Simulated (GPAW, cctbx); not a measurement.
## Zr6V2Ni: deformation density and structure factors from DFT

Question: by how much does bonding change the X-ray structure factors of Zr6V2Ni, how firmly does DFT give the change, and what does a routine refinement make of it?

The start was made by putting kin elements into a known structure type; the compound need not exist, or be stable, in this form. All numbers below are calculated.

### 1. Relax the structure

The density hangs on the geometry, so cell and atoms are relaxed first, with the symmetry held. The cutoff is set higher than for the density because stress converges slowly with plane waves.

Settings: GPAW 26.7.0, PBE, 570 eV, 6×3×3 k-points (along the axes of the calculation cell), Fermi–Dirac width 0.1 eV, spin-polarised, BFGS to 0.03 eV/Å.

```text
cell
1.0
     0.000000000    0.000000000    3.465000000
     7.429000000    0.000000000    0.000000000
    -3.714500000    6.433702725    0.000000000
Zr Ni V
6 1 2
Direct
0.500000000 0.000000000 0.390200000
0.500000000 0.390200000 0.000000000
0.500000000 0.609800000 0.609800000
0.000000000 0.000000000 0.767000000
0.000000000 0.767000000 0.000000000
0.000000000 0.233000000 0.233000000
0.500000000 0.000000000 0.000000000
0.000000000 0.333333333 0.666666667
0.000000000 0.666666667 0.333333333
```

```console
$ OMP_NUM_THREADS=1 mpirun -n 4 gpaw python run.py > gpaw.log
```

```text
BFGS:    0      -67.530404        3.252482
BFGS:    1      -68.109968        2.310837
BFGS:    2      -68.856176        0.643284
BFGS:    3      -68.883440        0.555348
...
BFGS:   17      -68.991441        0.068102
BFGS:   18      -68.992670        0.039406
BFGS:   19      -68.992884        0.013271
cell  3.4609 7.6949 7.6949  120.00 90.00 90.00
volume 177.473 A^3, largest force 0.013 eV/A, largest stress 0.07 GPa
```

After 19 steps the volume has changed by +7.2 % and the energy by -1.462 eV; the largest stress left is 0.07 GPa. It took 29 min on 4 cores of Arm Neoverse V1 (shared host), peak memory 2.2 GiB.

Relaxed structure: P-62m (no. 189), a = 7.6949 Å, b = 7.6949 Å, c = 3.4609 Å, α = 90.00°, β = 90.00°, γ = 120.00°.

```csv
atom,mult.,x,y,z
Zr1,3,0,0.4048,1/2
Zr2,3,0,0.7437,0
Ni1,1,0,0,1/2
V1,2,1/3,2/3,0
```

### 2. Density and charge transfer

X-rays see the whole electron density, so the PAW density is rebuilt with its core regions. Subtracting spherical free atoms from the same code cancels the cores and leaves the deformation density Δρ, the part due to bonding.

Settings: PBE, 450 eV, 7×4×4 k-points (along the axes of the calculation cell), Fermi–Dirac width 0.1 eV, spin-polarised; primitive cell of 9 atoms.

```console
$ OMP_NUM_THREADS=1 mpirun -n 4 gpaw python run.py > gpaw.log
```

```text
|iter:   1|       0s |  -70.189852 | +0.52 |       |  +5.5186|
|iter:   2|       6s |  -69.381005 | -0.78 | -1.08 |  +5.3990|
|iter:   3|      13s |  -68.945299 | -0.99 | -1.16 |  +4.7349|
...
|iter:  71|     417s |  -68.563630c| -5.98 | -4.95c|  +0.1143|
|iter:  72|     422s |  -68.563630c| -6.16 | -4.15c|  +0.1097|
|iter:  73|     428s |  -68.563630c| -7.42c| -4.10c|  +0.1101|
```

```text
grid (36, 80, 80)  electrons 314.000  moved by bonding 1.751 e
deformation density beyond 0.5 A of the nuclei: max 0.107, min -0.104 e/A^3
atom        x       y       z   Voronoi charge  moment
Zr1    0.5000  0.0000  0.4048      0.110      -0.01
Zr2    0.5000  0.4048  0.0000      0.110      -0.01
Zr3    0.5000  0.5952  0.5952      0.110      -0.01
Zr4    0.0000  0.0000  0.7437      0.151      -0.00
Zr5    0.0000  0.7437  0.0000      0.151      -0.00
Zr6    0.0000  0.2563  0.2563      0.151      -0.00
Ni7    0.5000  0.0000  0.0000     -0.371      -0.00
V 8    0.0000  0.3333  0.6667     -0.206       0.07
V 9    0.0000  0.6667  0.3333     -0.206       0.07
mean inner potential of superposed free atoms 24.779 V
total magnetic moment 0.110 muB
```

Deformation density in a plane through the shortest contact of the Zr atom at the origin, in 0.01 e/Å³ (clipped at ±99); x from -1.6 to 4.2 Å, y from 2.4 down to -2.4 Å:

```text
 -3   1   5   4   .   .   .   2   2   1   0   0   1   0  -2  -4
 -3   0   4   4   3   9   1   1   1   0  -1   0   1   0  -2  -1
 -3   0   3   4   5   4   2   1   1   0   0   1   2   1  -1  -3
 -1   0   0   1   2   2   0   0   1   1   2   2   3   3   1  -2
 -1  -2  -3  -3  -1  -2  -3  -1   1   1   1   1  -1   2   3   1
 -1  -2  -2  -1   .  -4  -3  -1   2   1  -4   .  -1  -1   3   2
 -1  -2   0   .   .   .  -2   1   4   5   .   .   .   1   2   1
  1   0  -3  -8   .  -2  -3   1   5   3   0   .   1   1   2   0
  2   2   0  -2   1  -2  -3   1   4   5   3   3   1   2   1   0
  3   3   2  -1  -2  -3  -2   0   2   3   4   3   1   1   1   0
  1   2   1   0  -1  -1  -1  -1  -2  -1   0  -1  -2   0   1   1
 -2  -3  -1  -2  -3  -1  -1  -2  -4  -3  -4  -3  -4  -1   2   0
 -5  -8  -3  -2  -5  -3  -1  -2   1   .   .   .  -2   1   4   5
```

Atoms in or within 0.15 Å of the plane: Zr (0.0, 0.0), Ni (2.6, 0.0) Å. Dots mark points within about 0.45 Å of a nucleus; large values next to them are atomic features.

Ni gains most (-0.37 e) and Zr loses most (+0.13 e), in averages over each element's sites, as electronegativity suggests. Along the shortest contact from the Zr atom at the map's origin, Zr–Ni at 2.62 Å, Δρ is +0.03 e/Å³ at the midpoint; the highest value on the line, +0.10, lies at the edge of the range, 0.5 Å from Ni, and is an atomic rather than a bond feature: little piles up between the atoms. At the midpoints of other shortest contacts it is +0.01 (Zr–V, 2.91 Å) and 0.00 (Zr–Zr, 3.13 Å) e/Å³. Point values carry grid noise of about 0.01 e/Å³. The cell's moment is 0.11 μB; the largest inside an atomic sphere is 0.07 μB. The run needed 73 iterations, 7.5 min.

### 3. From the density to structure factors

The Fourier components of Δρ, added to those of the free atoms, give the static X-ray structure factors; the Mott–Bethe relation turns them into the Fourier components V of the potential that fast electrons feel.

```text
static structure factors of the conventional cell: F in electrons, V (Mott-Bethe) in volts
   h  k  l      d  |F| table  |F| free   |F| DFT   change   |V| free  |V| DFT  change %
   1  0  0  6.6640    15.382    15.375    15.369   -0.006     0.414    0.421      1.7
   1  1  0  3.8475    18.704    18.769    18.392   -0.377     0.678    0.823     21.4
   0  0  1  3.4609    13.533    13.505    13.755    0.251     1.391    1.313     -5.6
   2  0  0  3.3320    30.162    30.192    30.393    0.201     1.228    1.171     -4.7
   1  0  1  3.0714    10.368    10.451    10.040   -0.411     0.361    0.461     27.7
   1  1  1  2.5731   132.108   132.015   131.615   -0.400     6.083    6.155      1.2
   2  1  0  2.5187   106.992   106.913   106.606   -0.307     4.869    4.921      1.1
   2  0  1  2.4004   123.040   122.798   122.505   -0.292     5.532    5.576      0.8
   3  0  0  2.2213   134.836   134.495   133.872   -0.623     5.963    6.042      1.3
   2  1  1  2.0365    58.554    58.352    58.195   -0.157     2.474    2.491      0.7
   2  2  0  1.9237    32.823    32.669    32.527   -0.142     1.513    1.534      1.4
   3  0  1  1.8694     4.178     4.202     4.062   -0.140     0.494    0.506      2.6
   3  1  0  1.8483    67.131    67.091    67.045   -0.046     2.463    2.467      0.2
   0  0  2  1.7305   213.016   212.793   212.603   -0.190     7.827    7.842      0.2
```

The largest X-ray change is -0.62 e on 300, 0.5 % of |F|. For electrons V goes as (Z − F)/g², so a change of F counts against Z − F, which is small at low angle and wherever the atoms' terms cancel: |V| of 101 moves by +27.7 % (0.36 to 0.46 V) against -3.9 % in |F|. The last three rows still change by up to 0.19 e; the table stops while the angles are still low. The tabulated Hartree–Fock atoms differ from the free DFT atoms by up to 0.34 e, so the choice of reference atom matters too.

### 4. Convergence

Cutoff and k-mesh: one is changed at a time, to find what the result needs.

```csv
run,ΔF 300 (e),ΔF 101 (e),ΔF 111 (e),q(Ni) (e),moved (e),time
450 eV 7×4×4,-0.623,-0.411,-0.400,-0.371,1.751,7.5 min
250 eV 7×4×4,-0.643,-0.408,-0.412,-0.373,1.766,2.3 min
350 eV 7×4×4,-0.628,-0.409,-0.402,-0.371,1.747,3.9 min
750 eV 7×4×4,-0.624,-0.412,-0.402,-0.369,1.760,13 min
450 eV 2×1×1,-0.678,-0.373,-0.289,-0.436,1.972,40 s
450 eV 4×2×2,-0.618,-0.422,-0.405,-0.378,1.775,2.6 min
450 eV 1×1×1 (unsound),-0.110,-0.484,-0.555,-0.390,2.424,30 s
```

Within 0.01 e of the base on all three: 350 eV 7×4×4 and 750 eV 7×4×4; the cheapest takes 0.52 of the base's time. The largest error, 0.111 e, comes with 450 eV 2×1×1. The moved charge is off by up to 13 % among these runs. The run marked unsound (k-mesh far too coarse) misses ΔF(300) by 0.513 e. Times are from shared hosts.

### 5. Refining ordinary atoms against data with bonding

Routine crystallography fits spherical atoms. To see the bias, intensities are simulated from tabulated atoms plus the DFT change ΔF, so that bonding alone can misfit (5940 reflections of the full sphere, merged to the counts below, to 0.5 Å, 1 % proportional noise plus counting noise, assumed isotropic U as listed, Δρ smeared by the mean U) and refined with cctbx over different ranges.

```
                    range  data      R1  GooF  U Zr1 (true 0.0082)  U Zr2 (true 0.0082)  U Ni1 (true 0.0093)  U V1 (true 0.01)  largest shift (Å)  Δρ max, min (e/Å³)
                 all data   595  0.0043  0.96               0.0082               0.0082               0.0093            0.0100             0.0001         0.24, -0.28
 low resolution, d > 0.84   140  0.0032  1.03               0.0082               0.0081               0.0093            0.0101             0.0001         0.11, -0.13
     high order, d < 0.75   401  0.0053  0.93               0.0082               0.0082               0.0093            0.0100             0.0002         0.23, -0.21
occupancies free, d > 0.7   230  0.0032  1.00               0.0081               0.0082               0.0094            0.0101             0.0002         0.12, -0.14
```

With all data GooF is 0.96, so at this noise the bonding hardly shows; the top residual peak lies 1.50 Å from Zr and 1.62 Å from Ni, between them. No U is off by more than 3 s.u. at low resolution. With Zr1 held at 1 and the scale free, the other occupancies refine to Zr2 1.001(0.001), Ni1 1.003(0.002) and V1 1.001(0.002), within three s.u. of full.

### 6. Answer

Bonding moves 1.75 e in the primitive cell of Zr6V2Ni and changes the structure factors of the conventional cell in the table above by at most 0.62 e (300, 0.5 %), and among reflections above 2 % of the strongest by up to 3.9 % (101). The shortest bond, Zr–Ni, has Δρ = +0.03 e/Å³ at its midpoint. Within 0.01 e of the base on all three: 350 eV 7×4×4 and 750 eV 7×4×4; the cheapest takes 0.52 of the base's time. The largest error, 0.111 e, comes with 450 eV 2×1×1. The moved charge is off by up to 13 % among these runs. With all data GooF is 0.96, so at this noise the bonding hardly shows. Limits: static density, frozen cores, no spin–orbit coupling; a ferromagnetic start is the only order tried, and the real ground state may be antiferromagnetic or insulating.

[Outputs are excerpts: Python notices, other lines and further rows are left out; steps that failed or that the build refused (PBEsol, TPSS) are not shown.]

[Logs are printed without paths, hosts, clocks, repeated set-up lines and the standing remarks that a program may print on its own settings, such as how far it seeks lower states.]
